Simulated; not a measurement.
# Phonons of CaNiAg in the AlB2 type

The plan: relax CaNiAg in the AlB2 type, check its phonons, and, if the lattice is stable, compute its Eliashberg function and ρ(T).

Main program and level: unnamed code; DFT PBEsol, scalar-relativistic, plane waves, PAW; PAW set soft_1.

The structure was built from a prototype and need not be the compound's stable phase.

## 1. Starting point

It takes space group P-6m2 (No. 187, hexagonal). The conventional cell has a = 4.283 Å, b = 4.283 Å, c = 4.497 Å, α = 90.00°, β = 90.00°, γ = 120.00°. Nearest to Ca lie 6 Ag at 3.34 Å and 6 Ni at 3.34 Å. Nearest to Ag lie 3 Ni at 2.47 Å and 6 Ca at 3.34 Å. Ni has 3 Ag at 2.47 Å and 6 Ca at 3.34 Å nearest. Farther neighbours are not listed.

As a file:

```cif
data_structure
_symmetry_space_group_name_H-M 'P 1'
_symmetry_Int_Tables_number 1
_cell_length_a 4.2830
_cell_length_b 4.2830
_cell_length_c 4.4971
_cell_angle_alpha 90.000
_cell_angle_beta 90.000
_cell_angle_gamma 120.000
_cell_volume 71.44
loop_
_atom_site_label
_atom_site_type_symbol
_atom_site_fract_x
_atom_site_fract_y
_atom_site_fract_z
_atom_site_occupancy
Ca1 Ca 0.00000 0.00000 0.00000 1
Ag2 Ag 0.33333 0.66667 0.50000 1
Ni3 Ni 0.66667 0.33333 0.50000 1
```

## 2. Relaxing cell and atoms

Lattice constant and positions set the bands and the force constants, so the cell is relaxed first.

Contents of input.yaml:

```yaml
crystal:
  lattice:
    - [4.28299, 0.0, 0.0]
    - [-2.1415, 3.70918, 0.0]
    - [0.0, 0.0, 4.49714]
  atoms:
    - { symbol: Ca, position: [0.0, 0.0, 0.0] }
    - { symbol: Ag, position: [0.33333333, 0.66666667, 0.5] }
    - { symbol: Ni, position: [0.66666667, 0.33333333, 0.5] }
kpoints:
  mp_grid: { grid: [9, 9, 8] }
hamiltonian:
  xc: pbesol
  pseudopotentials: { kind: paw, paw: { folder: soft_1 }, xc_functional: pbe }
scf:
  occupations: { method: gaussian, width: 0.1 }
output:
  forces: true
  stress: true
  eigenvalues: true
relax:
  adjacent_minimum: "off"
  f_tol: 0.005
  max_steps: 80
  cell: { stress_tol: 0.05 }
```

Launch:

```sh
$ dft run input.yaml --threads 4 --pin off --max-ram 12288MiB --backend cpu --events-out ev --progress --plain --runs-dir out
```

Numbers of over 12 decimals in the logs are rounded to 6 here.

The log of the run:

```text
Engine: dft, x86_64-unknown-linux-gnu
Pseudopotentials: kind: paw
Pseudopotential: Ca, paw, valence charge 10, recommended cutoff 420 eV (normal), soft_1/Ca.paw
Pseudopotential: Ag, paw, valence charge 19, recommended cutoff 420 eV (normal), soft_1/Ag.paw
Pseudopotential: Ni, paw, valence charge 18, recommended cutoff 420 eV (normal), soft_1/Ni.paw
Functional definition: PBEsol
  exchange = pbesol_x
  correlation = pbesol_c
Crystal: 3 atoms, lattice volume = 71.443 Å³
Basis set: ecut = 420 eV, 1413 PW (Γ), exchange–correlation on 60×60×64 points (8 copies of the dense FFT grid, shifted against one another)
Bands: 29, of which v1, the nominal top of the filled ones, is band 24 counted from 1 (23 counted from 0)
Symmetry: 12 space group operations
Space group: P-6m2 (ITA 187), of the structure as read, at distance tolerance 4.1e-5 Å
k-points: 60 of 648 (time reversal used)
Non-local potential: Ca, projectors of the file, l = 0: 3, l = 1: 2, l = 2: 2
Non-local potential: Ag, projectors of the file, l = 0: 3, l = 1: 2, l = 2: 2, l = 3: 1
Non-local potential: Ni, projectors of the file, l = 0: 3, l = 1: 2, l = 2: 3, l = 3: 1
PAW form: soft (Blöchl's): semilocal exchange-correlation on the pseudo side does not see the compensation charge
PAW frozen core: Ca, regenerated for the run's functional, and the local potential with it (the file was generated under x = pbe(κ = 0.804, μ = 0.219515), c = pbe(β = 0.066725))
PAW frozen core: Ag, regenerated for the run's functional, and the local potential with it (the file was generated under x = pbe(κ = 0.804, μ = 0.219515), c = pbe(β = 0.066725))
PAW frozen core: Ni, regenerated for the run's functional, and the local potential with it (the file was generated under x = pbe(κ = 0.804, μ = 0.219515), c = pbe(β = 0.066725))
PAW one-centre angular grid: Ca, 110 points (default); XC on 64 Gauss nodes
PAW one-centre angular grid: Ag, 590 points (default); XC on 64 Gauss nodes
PAW one-centre angular grid: Ni, 590 points (default); XC on 64 Gauss nodes
Initial density: superposition of atomic densities (chi_scale 0.1, normalization cell, long waves kept (reshape's long-wave potential 0.00 eV rms))
Initial wavefunctions: pseudopotential atomic-orbital guess
Functional: x = pbesol(κ = 0.804, μ = 0.123457), c = pbesol(β = 0.046)
SCF iter   1: F=—  HF=-15124.764742 eV  |F-HF|=—  |Δ(HF+E_count)|=         —  Δρ=1.79e-1  dr2=3.05e1  ethr=3.10e-3  ⟨swp⟩=7.3  Hψ=8355  notcnv=0
preconditioner: auto → Kerker (q_TF=auto, 2.544 Å⁻¹)  [metal: Δε(μ)=0.002 eV  Ē_g=4.014 eV  σ=0.100 eV  W_gap=0.01  n_scr=20 (ndim 8)  ℏωp=21.1 eV  f_vac=0.000  D(μ)=2.21/eV (n_scr^D=20)]
SCF iter   2: F=—  HF=-15121.886018 eV  |F-HF|=—  |Δ(HF+E_count)|=    2.88e0  Δρ=6.62e-2  dr2=5.69e0  ethr=3.10e-3  ⟨swp⟩=2.7  Hψ=3736  notcnv=0  defer=53
SCF iter   3: F=—  HF=-15120.916801 eV  |F-HF|=—  |Δ(HF+E_count)|=   9.69e-1  Δρ=2.14e-2  dr2=7.55e-1  ethr=3.10e-3  ⟨swp⟩=2.7  Hψ=2775  notcnv=0  defer=53
SCF iter   4: F=—  HF=-15120.753881 eV  |F-HF|=—  |Δ(HF+E_count)|=   1.63e-1  Δρ=1.29e-2  dr2=1.78e-1  ethr=1.61e-3  ⟨swp⟩=2.1  Hψ=2488  notcnv=0  defer=58
SCF iter   5: F=—  HF=-15120.722975 eV  |F-HF|=—  |Δ(HF+E_count)|=   3.09e-2  Δρ=6.41e-3  dr2=2.46e-2  ethr=3.78e-4  ⟨swp⟩=2.2  Hψ=2658  notcnv=0  defer=58
SCF iter   6: F=—  HF=-15120.719068 eV  |F-HF|=—  |Δ(HF+E_count)|=   3.91e-3  Δρ=2.05e-3  dr2=2.40e-3  ethr=5.23e-5  ⟨swp⟩=2.0  Hψ=2714  notcnv=0  defer=58
SCF iter   7: F=—  HF=-15120.719270 eV  |F-HF|=—  |Δ(HF+E_count)|=   2.02e-4  Δρ=1.19e-3  dr2=1.71e-3  ethr=5.11e-6  ⟨swp⟩=2.0  Hψ=2241  notcnv=0  defer=58
SCF iter   8: F=—  HF=-15120.718933 eV  |F-HF|=—  |Δ(HF+E_count)|=   3.37e-4  Δρ=4.85e-4  dr2=2.83e-4  ethr=3.63e-6  ⟨swp⟩=2.0  Hψ=1963  notcnv=0  defer=58
SCF iter   9: F=—  HF=-15120.718879 eV  |F-HF|=—  |Δ(HF+E_count)|=   5.32e-5  Δρ=1.13e-4  dr2=1.03e-5  ethr=6.02e-7  ⟨swp⟩=2.0  Hψ=2139  notcnv=0  defer=58
SCF iter  10: F=—  HF=-15120.718878 eV  |F-HF|=—  |Δ(HF+E_count)|=   1.74e-6  Δρ=2.36e-5  dr2=5.99e-7  ethr=2.18e-8  ⟨swp⟩=2.1  Hψ=2895  notcnv=0  defer=58
SCF iter  11: F=-15120.718878 eV  HF=-15120.718878 eV  |F-HF|=1.96e-8  |Δ(HF+E_count)|=   8.34e-8  Δρ=9.33e-6  dr2=9.43e-8  ethr=2.13e-10  ⟨swp⟩=9.2  Hψ=8441  notcnv=0
SCF 1 converged in 11 iterations: F = -15120.718878 eV  dr2 = 9.43e-8
  greatest PAW one-centre occupation: 1.001 electrons in one spin orbital (limit 2), on the Ag atom at site 1 (counted from 0), in its partial waves of l = 0
relax step   1: F+E_penalty+E_count = -15120.71887776 eV  Δ(F+E_penalty+E_count) = +0.000e0 eV  max|allowed force component| = 7.401e-17 eV/Å  Δτ_max = 0.0000 Å  P = -5.833 GPa  Ω = 71.443 Å³  (11 SCF iters, dr2 threshold 1.00e-7 eV, accepted)
Crystal: 3 atoms, lattice volume = 66.175 Å³
Basis set: ecut = 420 eV, 1269 PW (Γ), exchange–correlation on 60×60×64 points (8 copies of the dense FFT grid, shifted against one another)
Initial density: handed on by an earlier stage of this run
Initial wavefunctions: those handed on with the density
iter 1 solved again at ethr=2.17e-4 eV; its pass at ethr=3.10e-3 eV (dr2=1.02e-1 eV) is discarded
SCF iter   1: F=—  HF=-15120.935518 eV  |F-HF|=—  |Δ(HF+E_count)|=         —  Δρ=9.30e-3  dr2=1.02e-1  ethr=2.17e-4  ⟨swp⟩=1.0  Hψ=10051  notcnv=0
preconditioner: auto → Kerker (q_TF=auto, 2.577 Å⁻¹)  [metal: Δε(μ)=0.075 eV  Ē_g=9.521 eV  σ=0.100 eV  W_gap=0.40  n_scr=20 (ndim 8)  ℏωp=24.6 eV  f_vac=0.000  D(μ)=1.40/eV (n_scr^D=8)]
SCF iter   2: F=—  HF=-15120.916490 eV  |F-HF|=—  |Δ(HF+E_count)|=   1.90e-2  Δρ=3.86e-3  dr2=2.33e-2  ethr=2.17e-4  ⟨swp⟩=2.0  Hψ=2406  notcnv=0
SCF iter   3: F=—  HF=-15120.910422 eV  |F-HF|=—  |Δ(HF+E_count)|=   6.07e-3  Δρ=1.45e-3  dr2=3.39e-3  ethr=4.95e-5  ⟨swp⟩=2.0  Hψ=2083  notcnv=0
SCF iter   4: F=—  HF=-15120.909352 eV  |F-HF|=—  |Δ(HF+E_count)|=   1.07e-3  Δρ=4.99e-4  dr2=2.05e-4  ethr=7.22e-6  ⟨swp⟩=2.0  Hψ=2485  notcnv=0
SCF iter   5: F=—  HF=-15120.909312 eV  |F-HF|=—  |Δ(HF+E_count)|=   4.06e-5  Δρ=1.88e-4  dr2=2.34e-5  ethr=4.37e-7  ⟨swp⟩=2.5  Hψ=2950  notcnv=0
SCF iter   6: F=—  HF=-15120.909308 eV  |F-HF|=—  |Δ(HF+E_count)|=   3.62e-6  Δρ=5.48e-5  dr2=2.67e-6  ethr=4.99e-8  ⟨swp⟩=2.0  Hψ=2327  notcnv=0
SCF iter   7: F=—  HF=-15120.909308 eV  |F-HF|=—  |Δ(HF+E_count)|=   2.69e-7  Δρ=3.72e-5  dr2=7.64e-7  ethr=5.69e-9  ⟨swp⟩=2.3  Hψ=2736  notcnv=0
SCF iter   8: F=-15120.909308 eV  HF=-15120.909308 eV  |F-HF|=1.66e-8  |Δ(HF+E_count)|=   4.93e-9  Δρ=6.44e-6  dr2=4.27e-8  ethr=6.38e-10  ⟨swp⟩=7.3  Hψ=7644  notcnv=0
SCF 2 converged in 8 iterations: F = -15120.909308 eV  dr2 = 4.27e-8
[...]
SCF iter   2: F=—  HF=-15121.009383 eV  |F-HF|=—  |Δ(HF+E_count)|=   1.11e-2  Δρ=3.23e-3  dr2=1.50e-2  ethr=1.20e-4  ⟨swp⟩=2.1  Hψ=2235  notcnv=0
SCF iter   3: F=—  HF=-15121.005658 eV  |F-HF|=—  |Δ(HF+E_count)|=   3.73e-3  Δρ=1.15e-3  dr2=1.42e-3  ethr=3.20e-5  ⟨swp⟩=2.0  Hψ=2665  notcnv=0
SCF iter   4: F=—  HF=-15121.005218 eV  |F-HF|=—  |Δ(HF+E_count)|=   4.39e-4  Δρ=3.90e-4  dr2=1.28e-4  ethr=3.01e-6  ⟨swp⟩=2.1  Hψ=2667  notcnv=0
SCF iter   5: F=—  HF=-15121.005195 eV  |F-HF|=—  |Δ(HF+E_count)|=   2.33e-5  Δρ=1.79e-4  dr2=1.41e-5  ethr=2.73e-7  ⟨swp⟩=2.2  Hψ=2528  notcnv=0
SCF iter   6: F=—  HF=-15121.005193 eV  |F-HF|=—  |Δ(HF+E_count)|=   2.02e-6  Δρ=5.58e-5  dr2=2.01e-6  ethr=3.01e-8  ⟨swp⟩=2.4  Hψ=3118  notcnv=0
SCF iter   7: F=-15121.005193 eV  HF=-15121.005193 eV  |F-HF|=1.45e-7  |Δ(HF+E_count)|=   1.11e-7  Δρ=2.05e-5  dr2=2.44e-7  ethr=6.38e-10  ⟨swp⟩=7.5  Hψ=9047  notcnv=0
SCF 3 converged in 7 iterations: F = -15121.005193 eV  dr2 = 2.44e-7
relax step   3: F+E_penalty+E_count = -15121.00519278 eV  Δ(F+E_penalty+E_count) = -9.589e-2 eV  max|allowed force component| = 8.943e-17 eV/Å  Δτ_max = 0.0000 Å  P = -0.471 GPa  Ω = 62.328 Å³  energy of the carried Pulay correction = +1.656e-3 eV  (7 SCF iters, dr2 threshold 3.00e-7 eV, accepted)
[...]
relax step   4: F+E_penalty+E_count = -15121.04304615 eV  Δ(F+E_penalty+E_count) = -3.785e-2 eV  max|allowed force component| = 3.547e-17 eV/Å  Δτ_max = 0.0000 Å  P = +0.858 GPa  Ω = 59.861 Å³  energy of the carried Pulay correction = +2.086e-3 eV  (8 SCF iters, dr2 threshold 3.00e-7 eV, accepted)
[...]
relax step   5: F+E_penalty+E_count = -15121.04840235 eV  Δ(F+E_penalty+E_count) = -5.356e-3 eV  max|allowed force component| = 2.776e-17 eV/Å  Δτ_max = 0.0000 Å  P = +0.289 GPa  Ω = 59.957 Å³  energy of the carried Pulay correction = +2.031e-3 eV  (7 SCF iters, dr2 threshold 3.00e-7 eV, accepted)
[...]
relax step   6: F+E_penalty+E_count = -15121.04947204 eV  Δ(F+E_penalty+E_count) = -1.070e-3 eV  max|allowed force component| = 1.203e-16 eV/Å  Δτ_max = 0.0000 Å  P = +0.014 GPa  Ω = 59.915 Å³  energy of the carried Pulay correction = +2.015e-3 eV  (6 SCF iters, dr2 threshold 3.00e-7 eV, accepted)
Basis set: ecut = 420 eV, 1183 PW (Γ), exchange–correlation on 60×60×54 points (8 copies of the dense FFT grid, shifted against one another)
Initial wavefunctions: pseudopotential atomic-orbital guess (no wavefunctions were taken with the density)
iter 1 solved again at ethr=2.09e-5 eV; its pass at ethr=3.10e-3 eV (dr2=9.85e-3 eV) is discarded
SCF iter   1: F=—  HF=-15121.047749 eV  |F-HF|=—  |Δ(HF+E_count)|=         —  Δρ=2.46e-4  dr2=8.26e-6  ethr=2.09e-5  ⟨swp⟩=1.7  Hψ=10336  notcnv=0
eigensolver tolerance schedule: the retry pair's looser diagonalisation over-reported the residual by 1190.59 of it (diagonalisation noise at an unbounded share of the residual, at the tolerance the schedule requests for it); recorded, not acted on — ethr = c·dr2/N_el stays at c = 1.0e-1
preconditioner: auto → Kerker (q_TF=auto, 2.620 Å⁻¹)  [metal: Δε(μ)=0.080 eV  Ē_g=9.865 eV  σ=0.100 eV  W_gap=0.43  n_scr=20 (ndim 8)  ℏωp=25.8 eV  f_vac=0.000  D(μ)=1.44/eV (n_scr^D=8)]
SCF iter   2: F=—  HF=-15121.047781 eV  |F-HF|=—  |Δ(HF+E_count)|=   3.18e-5  Δρ=1.94e-4  dr2=1.05e-5  ethr=1.76e-8  ⟨swp⟩=2.5  Hψ=3242  notcnv=0
SCF iter   3: F=—  HF=-15121.047775 eV  |F-HF|=—  |Δ(HF+E_count)|=   6.72e-6  Δρ=4.73e-5  dr2=6.94e-7  ethr=1.76e-8  ⟨swp⟩=2.0  Hψ=2039  notcnv=0
SCF iter   4: F=—  HF=-15121.047777 eV  |F-HF|=—  |Δ(HF+E_count)|=   2.43e-6  Δρ=1.24e-5  dr2=5.95e-8  ethr=1.48e-9  ⟨swp⟩=2.0  Hψ=2487  notcnv=0
SCF iter   5: F=—  HF=-15121.047777 eV  |F-HF|=—  |Δ(HF+E_count)|=   3.37e-8  Δρ=5.53e-6  dr2=1.71e-8  ethr=1.27e-10  ⟨swp⟩=2.0  Hψ=3135  notcnv=0
SCF iter   6: F=—  HF=-15121.047777 eV  |F-HF|=—  |Δ(HF+E_count)|=  4.38e-10  Δρ=1.46e-6  dr2=1.25e-9  ethr=3.65e-11  ⟨swp⟩=1.1  Hψ=1766  notcnv=0
SCF iter   7: F=—  HF=-15121.047777 eV  |F-HF|=—  |Δ(HF+E_count)|=  8.19e-11  Δρ=2.80e-7  dr2=3.41e-11  ethr=2.66e-12  ⟨swp⟩=2.0  Hψ=2043  notcnv=0
SCF iter   8: F=-15121.047777 eV  HF=-15121.047777 eV  |F-HF|=3.64e-12  |Δ(HF+E_count)|=  1.09e-11  Δρ=7.60e-8  dr2=3.00e-12  ethr=1.00e-12  ⟨swp⟩=5.0  Hψ=7053  notcnv=0
SCF 7 converged in 8 iterations: F = -15121.047777 eV  dr2 = 3.00e-12
relax step   7: F+E_penalty+E_count = -15121.04777705 eV  Δ(F+E_penalty+E_count) = +1.695e-3 eV  max|allowed force component| = 7.710e-17 eV/Å  Δτ_max = 0.0000 Å  P = +0.012 GPa  Ω = 59.915 Å³  stress off target by 3.05e-2 GPa  SCF on the basis re-selected at this cell (its energy is not comparable with the rows above)  (8 SCF iters)
basis re-selected at this cell: Δ(F+E_penalty+E_count) = +1.695e-3 eV, ΔP = -0.003 GPa vs the last step (what re-selecting the basis moved, of the pressure what is left beyond the Pulay correction that the steps carried, after the strain that the cell walked since its last selection, with what the two solves' SCF thresholds leave and, on support functions, any second-order correction that the steps lacked; it is no measure of the basis error at this ecutwfc). The dense FFT grid was sized anew with the basis: this SCF ran on 30×30×27 points, the steps before it on 30×30×32, so part of this shift can come from that change (see relax.cell in the input reference). [rest of the remark cut]
SCF converged after 8 iterations
Free energy (F): -15121.047777 eV
Harris-Foulkes:  -15121.047777 eV  (|F-HF|=3.64e-12)
Internal energy: -15121.040585 eV  (E = F + TS)
E sigma→0 (E₀):  -15121.044181 eV
Entropy (-TS):   -0.007192 eV (-2.397 meV/atom)
Fermi energy:    11.369877 eV
--- Per-component energies (eV) ---
  E_band       = -841.523165
  E_kinetic    = 1064.481904
  E_local      = -7380.507448  (includes V_loc(G=0)·N_el)
  E_nonlocal   = 14.186153
  E_hartree    = 3572.680213
  E_xc         = -395.819164
  E_vxc        = -502.919425  (∫ρ·V_xc dr)
  E_paw        = -6360.023402  (= ΣΔE_a)
  E_vpaw       = -1182.126000  (= ΣTr[D̂ρ^β])
  E_aug_tail   = 0.001251  (compensation charges beyond the density's cutoff)
  E_ewald      = -5636.678915
  E_core_change = 0.638824  (= ΣΔE_core)
  E_smearing   = -0.007192  (= −TS)
  E_closure    = -0.000000  (closes the sum)
  Σ components = -15121.047777   (vs F -15121.047777, Δ=0.00e0)
--- Forces (eV/Å), atoms counted from 1 ---
  atom   1  Ca     0.00000000    -0.00000000     0.00000000
  atom   2  Ag    -0.00000000     0.00000000     0.00000000
  atom   3  Ni     0.00000000    -0.00000000     0.00000000
  max |Σ_I F_I| component: 4.63e-17 eV/Å
--- Stress (GPa, compression-positive) ---
        0.030548       0.000000       0.000000
        0.000000       0.030548       0.000000
        0.000000       0.000000      -0.026162
  P = ⅓ Tr σ = 0.0116 GPa (0.116 kbar)
--- Band table (eV; the first three rows and the last of 60) ---
  k-point 0: bands = [... 20 lower, 10.2322, 10.5934, 10.5934, 13.4695, 13.4695, 14.0040, 15.9582, 16.2488, ... 1 higher]
  k-point 1: bands = [... 20 lower, 10.2744, 10.5722, 10.5722, 13.6612, 13.6865, 13.6865, 15.6302, 16.0331, ... 1 higher]
  k-point 2: bands = [... 20 lower, 10.3386, 10.5240, 10.5240, 12.3828, 14.2711, 14.2711, 15.6506, 15.6506, ... 1 higher]
  k-point 59: bands = [... 20 lower, 10.5920, 10.7032, 10.9282, 10.9868, 12.1692, 12.5686, 12.6072, 16.3450, ... 1 higher]
--- Relaxed structure (6 steps of the walk, 6 accepted, 1 SCFs on fresh bases) ---
  F+E_penalty+E_count = -15121.04777705 eV   max|allowed force component| = 7.710e-17 eV/Å   (the final SCF, on the basis selected at the relaxed cell)
  cell:  # Å, volume = 59.9155 Å³
    - [4.293956, 2.8941419752889664e-6, 0.0]
    - [-2.146981, 3.718674, 0.0]
    - [0.0, 0.0, 3.752263]
  atoms:
    - { symbol: Ca, position: [0, 0, 0.0] }
    - { symbol: Ag, position: [0.333333, 0.666667, 0.5] }
    - { symbol: Ni, position: [0.666667, 0.333333, 0.5] }
```

Wall time 38 s (4 threads of Intel Xeon Platinum 8259CL at 2.50GHz (Skylake/Cascade Lake), shared host); peak memory 0.64 GiB; 2.4 min of CPU time.

This run has no spin polarisation, although Ni can carry a moment.

Step by step:

```csv
step,energy less that of the first step (eV),largest force component (eV/Å),pressure (GPa),volume (Å³)
1,0.0000,0.0000,-5.83,71.44
2,-0.1904,0.0000,-3.00,66.17
3,-0.2863,0.0000,-0.47,62.33
4,-0.3242,0.0000,0.86,59.86
5,-0.3295,0.0000,0.29,59.96
6,-0.3306,0.0000,0.01,59.92
7*,-0.3289,0.0000,0.01,59.92
```

Relaxation steps marked * repeat the geometry before them on a plane-wave basis chosen anew for their cell, so energy and pressure can jump there.

Forces are held to the 12 operations that the run works with; a distortion that breaks them can't arise in this run.

```csv
cell as run,before,after,change
a (Å),4.283,4.294,+0.3 %
b (Å),4.283,4.294,+0.3 %
c (Å),4.497,3.752,-16.6 %
volume (Å³/atom),23.81,19.97,-16.1 %
```

Final coordinates:

```xyz
3
Lattice="4.2940 0.0000 0.0000 -2.1470 3.7187 0.0000 0.0000 0.0000 3.7523" Properties=species:S:1:pos:R:3 pbc="T T T"
Ca    0.0000    0.0000    0.0000
Ag    0.0000    2.4791    1.8761
Ni    2.1470    1.2396    1.8761
```

Numbers from this step:

- pressure: 0.01164 GPa
- volume per atom: 19.97 Å³/atom
- metallic on mesh: yes
- gap on the k-mesh: 0 eV

The largest force is now zero by symmetry and the largest stress component 0.031 GPa.

## 3. Relaxing cell and atoms

The relaxation is repeated from the new cell as a check.

input.yaml, the sections that differ from step 2:

```yaml
crystal:
  lattice:
    - [4.2939563382, 2.8941e-06, 0.0]
    - [-2.1469806755, 3.7186738245, 0.0]
    - [0.0, 0.0, 3.752262613]
  atoms:
    - { symbol: Ca, position: [0.0, 0.0, 0.0] }
    - { symbol: Ag, position: [0.3333333333, 0.6666666667, 0.5] }
    - { symbol: Ni, position: [0.6666666667, 0.3333333333, 0.5] }
# kpoints, hamiltonian, scf, output, relax: as in step 2
```

The log of the run:

```text
[the first part of the log is left out]
  E_paw        = -6360.023372  (= ΣΔE_a)
  E_vpaw       = -1182.125935  (= ΣTr[D̂ρ^β])
  E_aug_tail   = 0.001251  (compensation charges beyond the density's cutoff)
  E_ewald      = -5636.678915
  E_core_change = 0.638824  (= ΣΔE_core)
  E_smearing   = -0.007192  (= −TS)
  E_closure    = -0.000000  (closes the sum)
  Σ components = -15121.047777   (vs F -15121.047777, Δ=0.00e0)
[...]
--- Stress (GPa, compression-positive) ---
        0.030545       0.000000       0.000000
        0.000000       0.030545      -0.000000
        0.000000      -0.000000      -0.026162
  P = ⅓ Tr σ = 0.0116 GPa (0.116 kbar)
--- Band table (eV; the first three rows and the last of 60) ---
[...]
--- Relaxed structure (1 steps of the walk, 1 accepted, 1 SCFs on fresh bases) ---
[...]
cell:  # Å, volume = 59.9155 Å³
    - [4.293956, 2.8941207145598264e-6, 0.0]
    - [-2.146981, 3.718674, 0.0]
    - [0.0, 0.0, 3.752262613]
  atoms:
    - { symbol: Ca, position: [0.0, 0.0, 0.0] }
    - { symbol: Ag, position: [0.333333, 0.666667, 0.5] }
    - { symbol: Ni, position: [0.666667, 0.333333, 0.5] }
```

It took 6.7 s on 4 threads; peak memory 0.61 GiB; 24 s of CPU time.

Little changed from the start: no atom moved by 0.005 Å and no cell edge by 0.1 %.

The largest force is now zero by symmetry and the largest stress component 0.031 GPa.

## 4. Relaxing tightly for phonons

No force is left; the cell is relaxed once more with another smearing and tight thresholds.

input.yaml, as its differences from that of step 3:

```diff
@@ -15,3 +15,3 @@
 scf:
-  occupations: { method: gaussian, width: 0.1 }
+  occupations: { method: methfessel_paxton, width: 0.2 }
 output:
@@ -22,4 +22,4 @@
   adjacent_minimum: "off"
-  f_tol: 0.005
-  max_steps: 80
-  cell: { stress_tol: 0.05 }
+  f_tol: 0.001
+  max_steps: 60
+  cell: { stress_tol: 0.01 }
```

The log of the run:

```text
[the first part of the log is left out]
  E_paw        = -6360.041312  (= ΣΔE_a)
  E_vpaw       = -1182.158862  (= ΣTr[D̂ρ^β])
  E_aug_tail   = 0.001275  (compensation charges beyond the density's cutoff)
  E_ewald      = -5637.055014
  E_core_change = 0.638824  (= ΣΔE_core)
  E_smearing   = 0.002594  (= −TS)
  E_closure    = -0.000000  (closes the sum)
  Σ components = -15121.043316   (vs F -15121.043316, Δ=0.00e0)
[...]
--- Stress (GPa, compression-positive) ---
        0.003622      -0.000000       0.000000
       -0.000000       0.003622      -0.000000
        0.000000      -0.000000      -0.003146
  P = ⅓ Tr σ = 0.0014 GPa (0.014 kbar)
--- Band table (eV; the first three rows and the last of 60) ---
[...]
--- Relaxed structure (2 steps of the walk, 2 accepted, 1 SCFs on fresh bases) ---
[...]
cell:  # Å, volume = 59.9068 Å³
    - [4.293930, 2.894103297375095e-6, 0]
    - [-2.146968, 3.718651, 0]
    - [0, 0, 3.751764]
  atoms:
    - { symbol: Ca, position: [0, 0, 0] }
    - { symbol: Ag, position: [0.333333, 0.666667, 0.5] }
    - { symbol: Ni, position: [0.666667, 0.333333, 0.5] }
```

It took 12 s on 4 threads; peak memory 0.62 GiB.

Little changed from the start: no atom moved by 0.005 Å and no cell edge by 0.1 %.

This step gave:

```yaml
pressure: 0.001366 GPa
```

The largest force is now zero by symmetry and the largest stress component 0.0036 GPa, small enough for phonons.

(Continued in part 2 of 2.)

[Logs are printed without paths, hosts, clocks, repeated set-up lines and the standing remarks that a program may print on its own settings, such as how far it seeks lower states.]

[Hosts, paths, dates, database ids (printed as entryN), source tags and the programs' standing remarks are cut or masked in the printed files.]
